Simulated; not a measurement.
# Gate voltage at the highest density: 2H-MoTe2 under 1T-PtS2, AB

A layer charged from two gates alike needs a voltage that grows with the carrier density; the slope is e over the total capacitance.

How it was computed: unnamed code, plane waves with PAW datasets (the program's set soft_2), PBE-D3(BJ); isolated slab, charged sheets 4 Å from the outer atoms behind model barriers, atoms held, Fermi-Dirac smearing of 0.02585 eV. The voltage is that of the gates (their mean) against the layer's Fermi level, from the uncharged case, which has a gap of 0.66 eV.

| run | added electrons (10¹³ per cm²) | gate voltage (V) |
| --- | --- | --- |
| run 1 | −1.00 | −0.60 |
| run 2 | −2.00 | −0.91 |
| run 3 | −4.00 | −1.51 |
| run 4 | −7.00 | −2.37 |
| run 5 | −11.00 | ? |

**Question.** What value belongs in the row marked “?”, and how far can the other rows tell?

A least-squares line through the 4 rows shown has slope 0.2945 and intercept −0.3168; no row lies more than 0.02 V off it. The capacitance is 1.602/0.2945 = 5.44 µF/cm², against 4.43 µF/cm² for plates 4 Å apart in vacuum on both sides; it is the larger, as where the added charge has its centre outside the outer atoms (not examined here). The intercept is mostly the shift of the Fermi level from inside the gap to the band edge. At −11.00 it gives 0.2945 × (−11.00) + (−0.3168) = −3.56 V, beyond the rows fitted. Rounding and scatter of the rows alone allow about ±0.038 V there.

The run itself gives −3.52 V: a miss of +0.04 V, or 1.1 % of the value. The capacitance rises a little towards the highest density.

Caveats: The gates are model sheets, not atoms, and low densities sample few k-points. Spin-orbit coupling is left out, which changes the bands of elements this heavy.

Wall times in the study that this comes from, which may hold more runs than are used here (PBE-D3(BJ), Te2MoPtS2, 6 atoms, cutoff 420 eV), all on 4 threads of Arm Neoverse V2, shared host:

| run | charge | k-mesh | wall time |
| --- | --- | --- | --- |
| cell relaxation | 0 | 12×12×1 | 2.3 min |
| SCF, bands and DOS | 0 | 48×48×1 | 4.2 min |
| SCF | +0.010742 | 48×48×1 | 4.4 min |
| SCF | +0.021482 | 48×48×1 | 4.3 min |
| SCF | +0.042966 | 48×48×1 | 4.2 min |
| SCF | +0.07519 | 48×48×1 | 4.4 min |
| SCF | +0.118154 | 48×48×1 | 4.3 min |
| SCF, bands and DOS | -0.021482 | 48×48×1 | 4.9 min |
| SCF, bands and DOS | -0.064448 | 48×48×1 | 4.6 min |
| relaxation of atoms | -0.064448 | 18×18×1 | 2.4 min |
| relaxation of atoms | -0.021482 | 18×18×1 | 2.3 min |
